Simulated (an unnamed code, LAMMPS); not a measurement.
# How settings change the result for aqueous K+ and SO4 2-, 1.1 mol of salt per kg of water at 280 K (154 atoms), part 3 of 4

Aim: see how far forces, energy, pressure and gap of aqueous K+ and SO4 2-, 1.1 mol of salt per kg of water at 280 K (154 atoms) move when the settings change, and what each change costs. A setting counts as converged where the r.m.s. difference of forces stays under 1 % of the r.m.s. force.

unnamed code; Kohn-Sham DFT, PBE+D4, PAW (set soft_2), plane waves.

The cell: 53 O, 1 S, 98 H and 2 K. The network of contacts between molecules at the start is that of the classical potential that made the cell. The concentration wasn't checked against solubility and may exceed it. The density was typed from a rule of thumb and may lie off the real one at this temperature. Only the Γ point is sampled, in a cell whose shortest periodic width is 12 Å.

So far. Step 7 (Cutoff 500 eV): Forces differ from the reference by 5.8 meV/Å r.m.s., 1.0 % of their size, over a tolerance of 1 %; the energy by -3.9 meV/atom and the pressure by -0.032 GPa. This is the tighter run, so the reference isn't converged in this setting (nor is this run shown to be). Step 8 (Support functions medium): Forces differ from the reference by 12 meV/Å r.m.s., 2.1 % of their size, over a tolerance of 1 %; the energy by -5.9 meV/atom and the pressure by -0.077 GPa.

**9. Cutoff 250 eV**

A lower cutoff means fewer plane waves; the question is what that does to the forces. It goes from 420 to 250 eV.

This step: Kohn-Sham DFT, PBE+D4, PAW (set soft_2), plane waves (unnamed code).

input.yaml reads:

```yaml
crystal:
  lattice:
    - [11.52017, 0.0, 0.0]
    - [0.0, 11.52017, 0.0]
    - [0.0, 0.0, 11.52017]
  atoms:
    [... the 154 atom lines of step 3 ...]
kpoints:
  mp_grid: { grid: [1, 1, 1] }
hamiltonian:
  xc: pbe
  dispersion: d4
scf:
  occupations: { method: gaussian, width: 0.05 }
output:
  forces: true
  stress: true
  populations: true
  dos:
    method: { smearing: { sigma: 0.1 } }
    de: 0.1
    projected: { site_lists: { H: [H], K: [K], O: [O], S: [S] } }
  eigenvalues: true
basis:
  ecutwfc: "250 eV"
```

On the command line:

```sh
$ dft run input.yaml --threads 4 --pin off --max-ram 8192MiB --backend cpu --events-out ev --progress --plain --runs-dir out
```

Numbers of over 12 decimals in the logs are rounded to 6 here.

What it wrote:

```text
Warning: basis.ecutwfc = 250 eV is below the records' recommended 420 eV, and the density's cutoff is lower with it unless basis.ecutrho_ratio is high enough to keep the records' density cutoff: compare with a run at a higher cutoff
[...]
Crystal: 154 atoms, lattice volume = 1528.891 Å³
Basis set: ecut = 250 eV, 13613 PW (Γ), exchange–correlation on 120×120×120 points (8 copies of the dense FFT grid, shifted against one another)
Bands: 374, of which v1, the nominal top of the filled ones, is band 220 counted from 1 (219 counted from 0)
Symmetry: 1 space group operations
[...]
k-points: 1
[...]
SCF iter   1: F=—  HF=-35524.819575 eV  |F-HF|=—  |Δ(HF+E_count)|=         —  Δρ=4.61e-2  dr2=9.79e0  ethr=1.77e-3  ⟨swp⟩=5.0  Hψ=1549  notcnv=0  defer=141
[...]
SCF iter   9: F=-35522.489892 eV  HF=-35522.489892 eV  |F-HF|=6.71e-9  |Δ(HF+E_count)|=   1.97e-7  Δρ=2.35e-6  dr2=8.99e-8  ethr=2.27e-11  ⟨swp⟩=14.0  Hψ=2547  notcnv=0
[...]
SCF 1 converged in 9 iterations: F = -35522.489892 eV  dr2 = 8.99e-8
[...]
SCF converged after 9 iterations
Free energy (F): -35522.489892 eV
[...]
Internal energy: -35522.489892 eV  (E = F + TS)
E sigma→0 (E₀):  -35522.489892 eV
Fermi energy:    0.398844 eV
[...]
--- Forces (eV/Å), atoms counted from 1 ---
  atom   1  O     -1.55923494     3.11192113    -0.04751121
  atom   2  S      0.94635069     0.84702215     0.31217433
  atom   3  O     -2.19980905    -1.40297641     1.99909226
  atom   4  O     -0.46444251    -1.10614044    -2.45933852
  atom   5  O      2.92321497    -1.40509492     1.10099782
  atom   6  O      0.28265515    -0.36882243    -0.65888301
  atom   7  H      0.96835750    -0.25363706    -0.57948446
  atom   8  H     -0.55265565     0.62488256     1.45730747
  atom   9  O     -0.88561305    -0.02772020    -0.36935491
  atom  10  H      1.49142193    -0.27132892     0.41488469
  atom  11  H     -1.01474285     0.25438409     0.17041203
  atom  12  O     -0.40399026    -0.28654211     0.58512217
  atom  13  H      0.28875129     0.81374003    -0.04392746
  atom  14  H      0.01039779    -0.69838303    -0.29652270
[...]
atom 153  K      0.00331145    -0.27191275     0.06204286
  atom 154  K      0.37306330     0.34833936    -0.47808322
  max |Σ_I F_I| component: 3.21e-4 eV/Å
--- Stress (GPa, compression-positive) ---
       -2.488688       0.781807       0.754649
        0.781807      -2.962811      -0.700922
        0.754649      -0.700922      -3.408004
  P = ⅓ Tr σ = -2.9532 GPa (-29.532 kbar)
--- Band table (eV) ---
[...]
--- Löwdin populations: 154 sites ---
  site symbol       q [e]
     0      O      6.8141
     1      S      3.4141
     2      O      6.7989
[...]
153      K      8.1571
  spilling = 0.010340 (of n_electrons = 440.000000)
```

Run time: 15 s. Hardware: 4 threads of Arm Neoverse V2, shared host; peak memory 1 GiB.

The program notes that the cutoff lies under the one recommended for these potentials.

Forces differ from the reference by 151 meV/Å r.m.s., 26 % of their size, far over a tolerance of 1 %; the energy by +723 meV/atom, the pressure by -1.3 GPa and the gap by -0.17 eV. The setting is coarser than the default on purpose.

**10. Dispersion D3(BJ)**

One dispersion term is swapped for another; the reference holds D4. Such a term doesn't depend on the density, so the levels stay.

This step: Kohn-Sham DFT, PBE+D3(BJ), PAW (set soft_2), plane waves (unnamed code).

input.yaml, the sections that differ from step 9:

```yaml
hamiltonian:
  xc: pbe
  dispersion: d3bj
output:
  forces: true
  stress: true
  populations: intrinsic
  dos:
    method: { smearing: { sigma: 0.08 } }
    de: 0.1
    projected: { site_lists: { H: [H], K: [K], O: [O], S: [S] } }
  eigenvalues: true
# crystal, kpoints, scf: as in step 9
# basis: removed
```

What it wrote:

```text
[...]
Crystal: 154 atoms, lattice volume = 1528.891 Å³
Basis set: ecut = 420 eV, 29855 PW (Γ), exchange–correlation on 160×160×160 points (8 copies of the dense FFT grid, shifted against one another)
Bands: 374, of which v1, the nominal top of the filled ones, is band 220 counted from 1 (219 counted from 0)
Symmetry: 1 space group operations
[...]
k-points: 1
[...]
SCF iter   1: F=—  HF=-35634.767789 eV  |F-HF|=—  |Δ(HF+E_count)|=         —  Δρ=2.82e-3  dr2=1.19e-1  ethr=1.77e-3  ⟨swp⟩=6.0  Hψ=1752  notcnv=0  defer=85
[...]
SCF iter   8: F=—  HF=-35634.669259 eV  |F-HF|=—  |Δ(HF+E_count)|=   5.78e-7  Δρ=5.00e-6  dr2=3.28e-7  ethr=3.53e-10  ⟨swp⟩=3.0  Hψ=497  notcnv=0  defer=148
SCF iter   9: F=-35634.669259 eV  HF=-35634.669259 eV  |F-HF|=6.41e-9  |Δ(HF+E_count)|=   5.66e-9  Δρ=1.49e-6  dr2=2.88e-8  ethr=2.27e-11  ⟨swp⟩=15.0  Hψ=2425  notcnv=0
SCF 1 converged in 9 iterations: F = -35634.669259 eV  dr2 = 2.88e-8
[...]
SCF converged after 9 iterations
Free energy (F): -35634.669259 eV
[...]
Internal energy: -35634.669259 eV  (E = F + TS)
E sigma→0 (E₀):  -35634.669259 eV
Fermi energy:    0.443693 eV
[...]
Σ components = -35634.669259   (vs F -35634.669259, Δ=0.00e0)
--- Forces (eV/Å), atoms counted from 1 ---
  atom   1  O     -1.59630756     2.56229373    -0.09476789
  atom   2  S      0.97674348     0.89786320     0.28035844
  atom   3  O     -1.85520204    -1.12993475     1.47631170
  atom   4  O     -0.66434873    -0.98320784    -2.11424881
[...]
atom 154  K      0.33063141     0.31870509    -0.45643808
  max |Σ_I F_I| component: 5.81e-5 eV/Å
--- Stress (GPa, compression-positive) ---
       -1.323068       0.640705       0.631584
        0.640705      -1.817365      -0.586801
        0.631584      -0.586801      -2.134418
  P = ⅓ Tr σ = -1.7583 GPa (-17.583 kbar)
--- Band table (eV) ---
[...]
--- intrinsic populations: 154 sites ---
  site symbol       q [e]
     0      O      6.9325
     1      S      3.4843
     2      O      6.9117
[...]
153      K      8.1604
  spilling = -0.000000 (of n_electrons = 440.000000)
```

Wall time 21 s (4 threads); peak memory 1.9 GiB; 79 s of CPU time.

Forces differ from the reference by 5.8 meV/Å r.m.s., 1.0 % of their size; the pressure by -0.060 GPa.

**11. Charge +1 (smearing 0.025 eV, spin polarised)**

One electron is taken out with the atoms held, which probes the frontier levels; spin is allowed. Besides, the occupations change to fermi-dirac smearing of 0.025 eV.

This step: Kohn-Sham DFT, PBE+D4, PAW (set soft_2), plane waves (unnamed code).

input.yaml, the sections that differ from step 10:

```yaml
total_charge: 1
hamiltonian:
  xc: pbe
  dispersion: d4
scf:
  occupations: { method: fermi_dirac, width: 0.025 }
  lower_state_search: "off"
output:
  forces: true
  stress: true
  populations: true
  dos:
    method: { smearing: { sigma: 0.1 } }
    de: 0.1
    projected: { site_lists: { H: [H], K: [K], O: [O], S: [S] } }
  eigenvalues: true
  write_density: true
  write_potential: true
  volumetric_format: npy
magnetization:
  spin_polarized: true
# crystal, kpoints: as in step 10
```

What it wrote:

```text
[...]
Crystal: 154 atoms, lattice volume = 1528.891 Å³
Basis set: ecut = 420 eV, 29855 PW (Γ), exchange–correlation on 160×160×160 points (8 copies of the dense FFT grid, shifted against one another)
Bands: 374, of which v1, the nominal top of the filled ones, is band 220 counted from 1 (219 counted from 0)
Symmetry: 1 space group operations
[...]
k-points: 1
[...]
SCF iter   1: F=—  HF=-35688.518062 eV  |F-HF|=—  |Δ(HF+E_count)|=         —  Δρ=5.64e-2 (↑5.64e-2 ↓5.64e-2)  dr2=1.87e2  dr2_m=0.00e0  M=0.000 μB ∫|m|=0.000 μB  β_m=0.30  ethr=3.10e-3  ⟨swp⟩=6.0  Hψ=1773  notcnv=0  defer=119
[...]
spin=Collinear: Resta preconditioning applied to the charge; magnetization (m = ρ↑ − ρ↓) channel mixes plain (no charge-response kernel on spin).
SCF iter   2: F=—  HF=-35644.381478 eV  |F-HF|=—  |Δ(HF+E_count)|=    4.41e1  Δρ=2.84e-2 (↑2.84e-2 ↓2.84e-2)  dr2=4.76e1  dr2_m=0.00e0  M=0.000 μB ∫|m|=0.000 μB  β_m=0.40  ethr=3.10e-3  ⟨swp⟩=3.0  Hψ=664  notcnv=0  defer=147
SCF iter   3: F=—  HF=-35636.089842 eV  |F-HF|=—  |Δ(HF+E_count)|=    8.29e0  Δρ=1.82e-2 (↑1.82e-2 ↓1.82e-2)  dr2=1.70e1  dr2_m=0.00e0  M=0.000 μB ∫|m|=0.000 μB  β_m=0.40  ethr=3.10e-3  ⟨swp⟩=3.0  Hψ=664  notcnv=0  defer=147
[...]
SCF iter  38: F=—  HF=-35631.775475 eV  |F-HF|=—  |Δ(HF+E_count)|=   5.14e-8  Δρ=7.85e-6 (↑9.82e-7 ↓7.85e-6)  dr2=1.40e-6  dr2_m=2.28e-7  M=0.916 μB ∫|m|=0.985 μB  β_m=0.16  ethr=8.10e-11  ⟨swp⟩=2.0  Hψ=530  notcnv=0  defer=294  recentre
SCF iter  39: F=-35631.775475 eV  HF=-35631.775475 eV  |F-HF|=1.92e-8  |Δ(HF+E_count)|=   4.23e-8  Δρ=1.37e-6 (↑1.03e-6 ↓1.37e-6)  dr2=3.09e-8  dr2_m=1.57e-8  M=0.916 μB ∫|m|=0.985 μB  ethr=2.28e-11  ⟨swp⟩=18.5  Hψ=6372  notcnv=0
[...]
SCF 1 converged in 39 iterations: F = -35631.775475 eV  dr2 = 3.09e-8
[...]
SCF converged after 39 iterations
Magnetization: 0.9159 μB (219.9579 up, 219.0421 down)
Absolute magnetization: 0.9852 μB (∫|ρ↑−ρ↓|, with the PAW one-centre terms)
[...]
Per-site moments (μB) at R_I (Å): [(0.00331952, 0.596735), (-0.000299483, 0.593565), (0.00193961, 0.596193), (0.0061294, 0.596474), (0.00926241, 0.593565), [...]
Free energy (F): -35631.775475 eV
[...]
Internal energy: -35631.709053 eV  (E = F + TS)
E sigma→0 (E₀):  -35631.742264 eV
Entropy (-TS):   -0.066422 eV (-0.431 meV/atom)
Fermi energy:    -2.156719 eV
[...]
Σ components = -35631.775475   (vs F -35631.775475, Δ=0.00e0)
--- Forces (eV/Å), atoms counted from 1 ---
  atom   1  O     -1.55515727     2.53758182    -0.14370832
  atom   2  S      0.79141274     0.89698555     0.49757369
  atom   3  O     -1.77891785    -1.06573496     1.39887769
  atom   4  O     -0.63584334    -1.00364711    -2.23367159
[...]
atom 154  K      0.30634996     0.37339705    -0.37386056
  max |Σ_I F_I| component: 3.97e-5 eV/Å
--- Stress (GPa, compression-positive) ---
       -1.100188       0.607976       0.608333
        0.607976      -1.602942      -0.579868
        0.608333      -0.579868      -1.894370
  P = ⅓ Tr σ = -1.5325 GPa (-15.325 kbar)
--- Band table (eV) ---
[...]
--- Löwdin populations: 154 sites ---
  site symbol       q [e]    m [muB]
     0      O      6.7851     0.0051
     1      S      3.4366    -0.0011
     2      O      6.7699     0.0029
[...]
153      K      8.1585    -0.0004
  spilling = 0.011122 (of n_electrons = 439.000000)
```

Run time: 71 s. Hardware: 4 threads; peak memory 3.1 GiB.

The program notes that spin was on with no starting moments.

Keys that differ from the reference: magnetization.spin_polarized = true, scf.lower_state_search = "off", scf.occupations.method = "fermi_dirac", scf.occupations.width = 0.025 and total_charge = 1.

Forces differ from the reference by 57 meV/Å r.m.s., 9.9 % of their size. It took 71 s and 39 cycles; the reference's time can't be set against it, since the two runs asked for unlike analyses. The charged cell sits on a uniform background, and 6 levels, counted over both spins, are partly filled, with a moment of 0.92 μB; smearing, self-interaction or a start without moments can each leave the charge so.

The run gave:

| Item | Value |
| --- | --- |
| free energy | -35631.7755 eV |
| free energy per atom | -231.3752 eV/atom |
| SCF cycles | 39 |
| pressure | -1.532 GPa |
| r.m.s. force component | 0.5645 eV/Å |
| longest force | 3.262 eV/Å |
| Fermi energy | -2.157 eV |
| levels partly filled by over 2 per cent | 6 |
| total moment | 0.9159 μB |
| absolute moment | 0.9852 μB |
| spilling of the projection | 0.01112 |

Length of the force by element and coordination:

| element | coordination | atoms | mean length of the force (eV/Å) | spread | least | most |
| --- | --- | --- | --- | --- | --- | --- |
| H | all | 98 | 0.908 | 0.335 | 0.249 | 1.61 |
| K | all | 2 | 0.442 | 0.169 | 0.273 | 0.611 |
| K | 5 | 1 | 0.273 | 0 | 0.273 | 0.273 |
| K | 6 | 1 | 0.611 | 0 | 0.611 | 0.611 |
| O | all | 53 | 0.780 | 0.630 | 0.128 | 3.26 |
| O | 1 | 2 | 2.88 | 0.380 | 2.50 | 3.26 |
| O | 2 | 42 | 0.732 | 0.510 | 0.194 | 2.98 |
| O | 3 | 9 | 0.539 | 0.199 | 0.128 | 0.810 |
| S | all | 1 | 1.30 | 0 | 1.30 | 1.30 |

Löwdin charges by element and coordination (they lack the spilled electrons, 0.032 e an atom on average):

| element | coordination | atoms | mean charge (e) | spread | least | most |
| --- | --- | --- | --- | --- | --- | --- |
| H | all | 98 | 0.390 | 0.01 | 0.359 | 0.414 |
| K | all | 2 | 0.847 | 0.0058 | 0.842 | 0.853 |
| K | 5 | 1 | 0.853 | 0 | 0.853 | 0.853 |
| K | 6 | 1 | 0.842 | 0 | 0.842 | 0.842 |
| O | all | 53 | -0.690 | 0.0334 | -0.797 | -0.623 |
| O | 1 | 2 | -0.783 | 0.0134 | -0.797 | -0.770 |
| O | 2 | 42 | -0.684 | 0.0289 | -0.785 | -0.623 |
| O | 3 | 9 | -0.697 | 0.0223 | -0.740 | -0.670 |
| S | all | 1 | 2.56 | 0 | 2.56 | 2.56 |

Magnetic moments by element and coordination:

| element | coordination | atoms | mean moment (μB) | spread | least | most |
| --- | --- | --- | --- | --- | --- | --- |
| H | all | 98 | -1.0e-4 | 1.0e-4 | -7.0e-4 | 0 |
| K | all | 2 | 1.0e-4 | 1.0e-4 | 0 | 2.0e-4 |
| K | 5 | 1 | 0 | 0 | 0 | 0 |
| K | 6 | 1 | 2.0e-4 | 0 | 2.0e-4 | 2.0e-4 |
| O | all | 53 | 0.0064 | 0.0093 | 1.0e-4 | 0.0531 |
| O | 1 | 2 | 0.0056 | 0.0037 | 0.0019 | 0.0093 |
| O | 2 | 42 | 0.0058 | 0.0092 | 1.0e-4 | 0.0531 |
| O | 3 | 9 | 0.0091 | 0.0101 | 4.0e-4 | 0.0355 |
| S | all | 1 | -3.0e-4 | 0 | -3.0e-4 | -3.0e-4 |

Density of states as counts of states in windows of 1 eV (from the Fermi level), total and the larger projections:

| from (eV) | to (eV) | total up | total down | O p | H s |
| --- | --- | --- | --- | --- | --- |
| -14 | -11 | 0.0 | 0.0 | 0.0 | 0.0 |
| -11 | -10 | 6.0 | 6.0 | 0.2 | 0.0 |
| -10 | -9 | 0.0 | 0.0 | 0.0 | 0.0 |
| -9 | -8 | 1.0 | 1.0 | 0.9 | 0.3 |
| -8 | -7 | 5.5 | 5.4 | 7.2 | 2.9 |
| -7 | -6 | 33.5 | 33.3 | 46.0 | 19.3 |
| -6 | -5 | 12.9 | 13.2 | 18.2 | 6.2 |
| -5 | -4 | 0.6 | 0.6 | 0.9 | 0.2 |
| -4 | -3 | 17.0 | 16.9 | 26.7 | 3.3 |
| -3 | -2 | 23.6 | 23.5 | 39.8 | 2.7 |
| -2 | -1 | 20.3 | 19.8 | 37.2 | 0.7 |
| -1 | 0 | 44.3 | 43.4 | 86.4 | 0.4 |
| 0 | 1 | 0.3 | 1.8 | 2.1 | 0.0 |
| 1 | 4 | 0.0 | 0.0 | 0.0 | 0.0 |
| 4 | 5 | 1.0 | 1.0 | 0.1 | 1.2 |

Between -26 and -14 eV lie 106 more states.

The levels nearest the highest filled one (over half full), pooled over k-points and spins:

| level less the highest filled one (eV) | occupation |
| --- | --- |
| -0.0715 | 0.972 |
| -0.0589 | 0.955 |
| -0.0431 | 0.919 |
| -0.0262 | 0.852 |
| -0.0038 | 0.701 |
| 0 | 0.668 |
| 4.66 | 0 |
| 4.67 | 0 |
| 5.91 | 0 |
| 5.92 | 0 |
| 6.03 | 0 |
| 6.03 | 0 |

Spin density in the ac plane at fractional y = 0.263, with atoms of O and H and K within 0.2 Å of it.

Values in units of 1e-2 e/Å³, 13 rows by 16 columns, each cell a mean:
```
0.0 0.0 0.0 0.0 0.0 0.0 0.0 0.0 0.0 0.0 0.0 0.0 0.0 0.0 0.0 0.1
0.0 0.0 0.0 0.0 0.0 0.0 0.0 0.0 0.0 0.0 0.0 0.0 0.0 0.0 0.0 0.0
0.0 0.0 0.2 0.2 0.0 0.0 0.0 0.0 0.0 0.0 0.0 0.0 0.0 0.0 0.0 0.0
0.0 0.0 0.7 0.6 0.0 0.0 0.0 0.0 0.0 0.0 0.0 0.0 0.0 0.0 0.0 0.0
0.0 0.0 0.0 0.0 0.0 0.0 0.0 0.0 0.0 0.0 0.0 0.0 0.0 0.0 0.0 0.0
0.0 0.0 0.0 0.0 0.0 0.0 0.0 0.1 0.1 0.0 0.0 0.0 0.0 0.0 0.0 0.0
0.0 0.0 0.0 0.3 0.4 0.0 0.0 0.3 0.3 0.0 0.0 0.0 0.0 0.0 0.0 0.0
0.0 0.0 0.0 0.7 1.0 0.0 0.0 0.0 0.0 0.0 0.0 0.0 0.0 0.0 0.0 0.0
0.0 0.0 0.0 0.0 0.0 0.0 0.0 0.0 0.0 0.0 0.1 0.0 0.0 0.0 0.1 0.0
0.0 0.0 0.0 0.0 0.0 0.0 0.0 0.0 0.0 0.0 0.1 0.0 0.0 0.0 0.1 0.0
0.0 0.0 0.0 0.0 0.1 0.0 0.0 0.0 0.0 0.0 0.0 0.0 0.0 0.0 0.0 0.0
0.5 0.1 0.0 0.0 0.0 0.0 0.0 0.0 0.0 0.0 0.0 0.0 0.0 0.0 0.0 0.7
0.7 0.1 0.0 0.0 0.0 0.0 0.0 0.0 0.0 0.0 0.0 0.0 0.0 0.0 0.1 1.0
```
Columns run along a (11.5 Å), rows up along c (11.5 Å). Atoms in or near the plane, at fractional coordinates: O at (0.65, 0.96), O at (0.58, 0.73), O at (0.89, 0.30), H at (0.27, 0.73), O at (0.65, 0.31), H at (0.73, 0.27), H at (0.30, 0.36), K at (0.03, 0.55).

Valence density in the ac plane at fractional y = 0.263, with atoms of O and H and K within 0.2 Å of it. It is the smooth field of the valence electrons, not physical close to the nuclei.

Ten steps, logarithmic in the rise over the least value, from '0' (0.0 e/Å³) to '9' (6.1 e/Å³), each cell a mean:
```
00000000001111111247997531000011
00000000001111111247997531000000
00000000000011100124554310000000
00000000000000000122221000000000
00012332210000002354320000000000
00024666541000014788631100000000
00125787652000024899742222210000
11124665421000013677534455431000
44322222100000002333223456532113
88742100000000012321001345431136
99862000111101234431000112210147
88752112344211345531000000000146
55421136765311245542000000000013
11100247875310123442110000000001
00000135775310001223443100123321
10000012464200000136886421367753
10000001233100000147998642589974
10000013455310000136887642478863
00000025787420000013443321246642
00000025787420000000110000013321
11000013454210000000000000001122
31000001111100011110000000001233
32100000000000001112332100001234
21000000000111001135775310000122
```
Columns run along a (11.5 Å), rows up along c (11.5 Å). Atoms in or near the plane, at fractional coordinates: O at (0.65, 0.96), O at (0.58, 0.73), O at (0.89, 0.30), H at (0.27, 0.73), O at (0.65, 0.31), H at (0.73, 0.27), H at (0.30, 0.36), K at (0.03, 0.55).

**12. A run with a doubtful setting**

A doubtful change is made on purpose, to see how the program answers.

input.yaml, the sections that differ from step 11:

```yaml
scf:
  occupations: { method: gaussian, width: 0.05 }
  max_iter: 50
output:
  forces: true
basis:
  ecutwfc: "40 Ry/bohr"
# crystal, kpoints, hamiltonian: as in step 11
# total_charge: removed
# magnetization: removed
```

What it wrote:

```text
Error: YAML parse error: error: line 172 column 12: unknown unit factor `Ry/bohr`
   --> <input>:172:12
    |
170 |   forces: true
171 | basis:
172 |   ecutwfc: "40 Ry/bohr"
    |            ^ unknown unit factor `Ry/bohr`
```

It took 0.02 s on 4 threads; peak memory 0.022 GiB.

The run ended with an error.

The program's message: “Error: YAML parse error: error: line 172 column 12: unknown unit factor `Ry/bohr`”

The fault in the input: a cutoff in the wrong unit (basis.ecutwfc = "40 Ry/bohr"). The fix is to take out basis.ecutwfc.

Runs without a result: functional BLYP+D4 (cut at the time limit).

**13. All settings compared**

Differences are against the plane-wave reference (Kohn-Sham DFT, PBE+D4, PAW (set soft_2), plane waves), whose r.m.s. force component is 0.578 eV/Å. Energies are set beside the reference only for runs with its functional, potentials and electron count. The program adds a Pulay correction for the finite basis to its stress, so pressure follows the cutoff otherwise than in a code without one. Times are for 4 threads of Arm Neoverse V2, shared host. The reference's time includes ELF and grids, which some other runs skip.

| run | Δ force, r.m.s. (meV/Å) | share of r.m.s. force (%) | Δ energy (meV/atom) | Δ pressure (GPa) | Δ gap (eV) | cycles | time | host memory (GiB) |
| --- | --- | --- | --- | --- | --- | --- | --- | --- |
| reference | - | - | - | - | - | 9 | 24 s | 1.9 |
| functional revPBE+D4 ‡ | 56.6 | 9.78 | - | 0.152 | 0.234 | 9 | 23 s | 1.9 |
| support functions low | 12.4 | 2.15 | -5.92 | -0.0771 | 1.0e-4 | 11 | 2.3 min | 3.6 |
| cutoff 500 eV | 5.79 | 1.00 | -3.91 | -0.0319 | 0.0011 | 9 | 29 s | 2.4 |
| support functions medium | 12.4 | 2.14 | -5.92 | -0.0769 | 2.0e-4 | 12 | 2.5 min | 3.7 |
| cutoff 250 eV | 151 | 26.1 | 723 | -1.25 | -0.170 | 9 | 15 s | 1.0 |
| dispersion D3(BJ) | 5.78 | 1.00 | - | -0.0597 | 0 | 9 | 21 s | 1.9 |
| charge +1 (smearing 0.025 eV, spin polarised) | 57.0 | 9.86 | - | - | - | 39 | 71 s | 3.1 |

‡ The program warns that the dispersion model switches parameters near this geometry, so part of these differences may be an artefact.

(Continued in part 4 of 4.)

[Logs are printed without paths, hosts, clocks, repeated set-up lines and the standing remarks that a program may print on its own settings, such as how far it seeks lower states.]

[Hosts, paths, dates, database ids (printed as entryN), source tags and the programs' standing remarks are cut or masked in the printed files.]
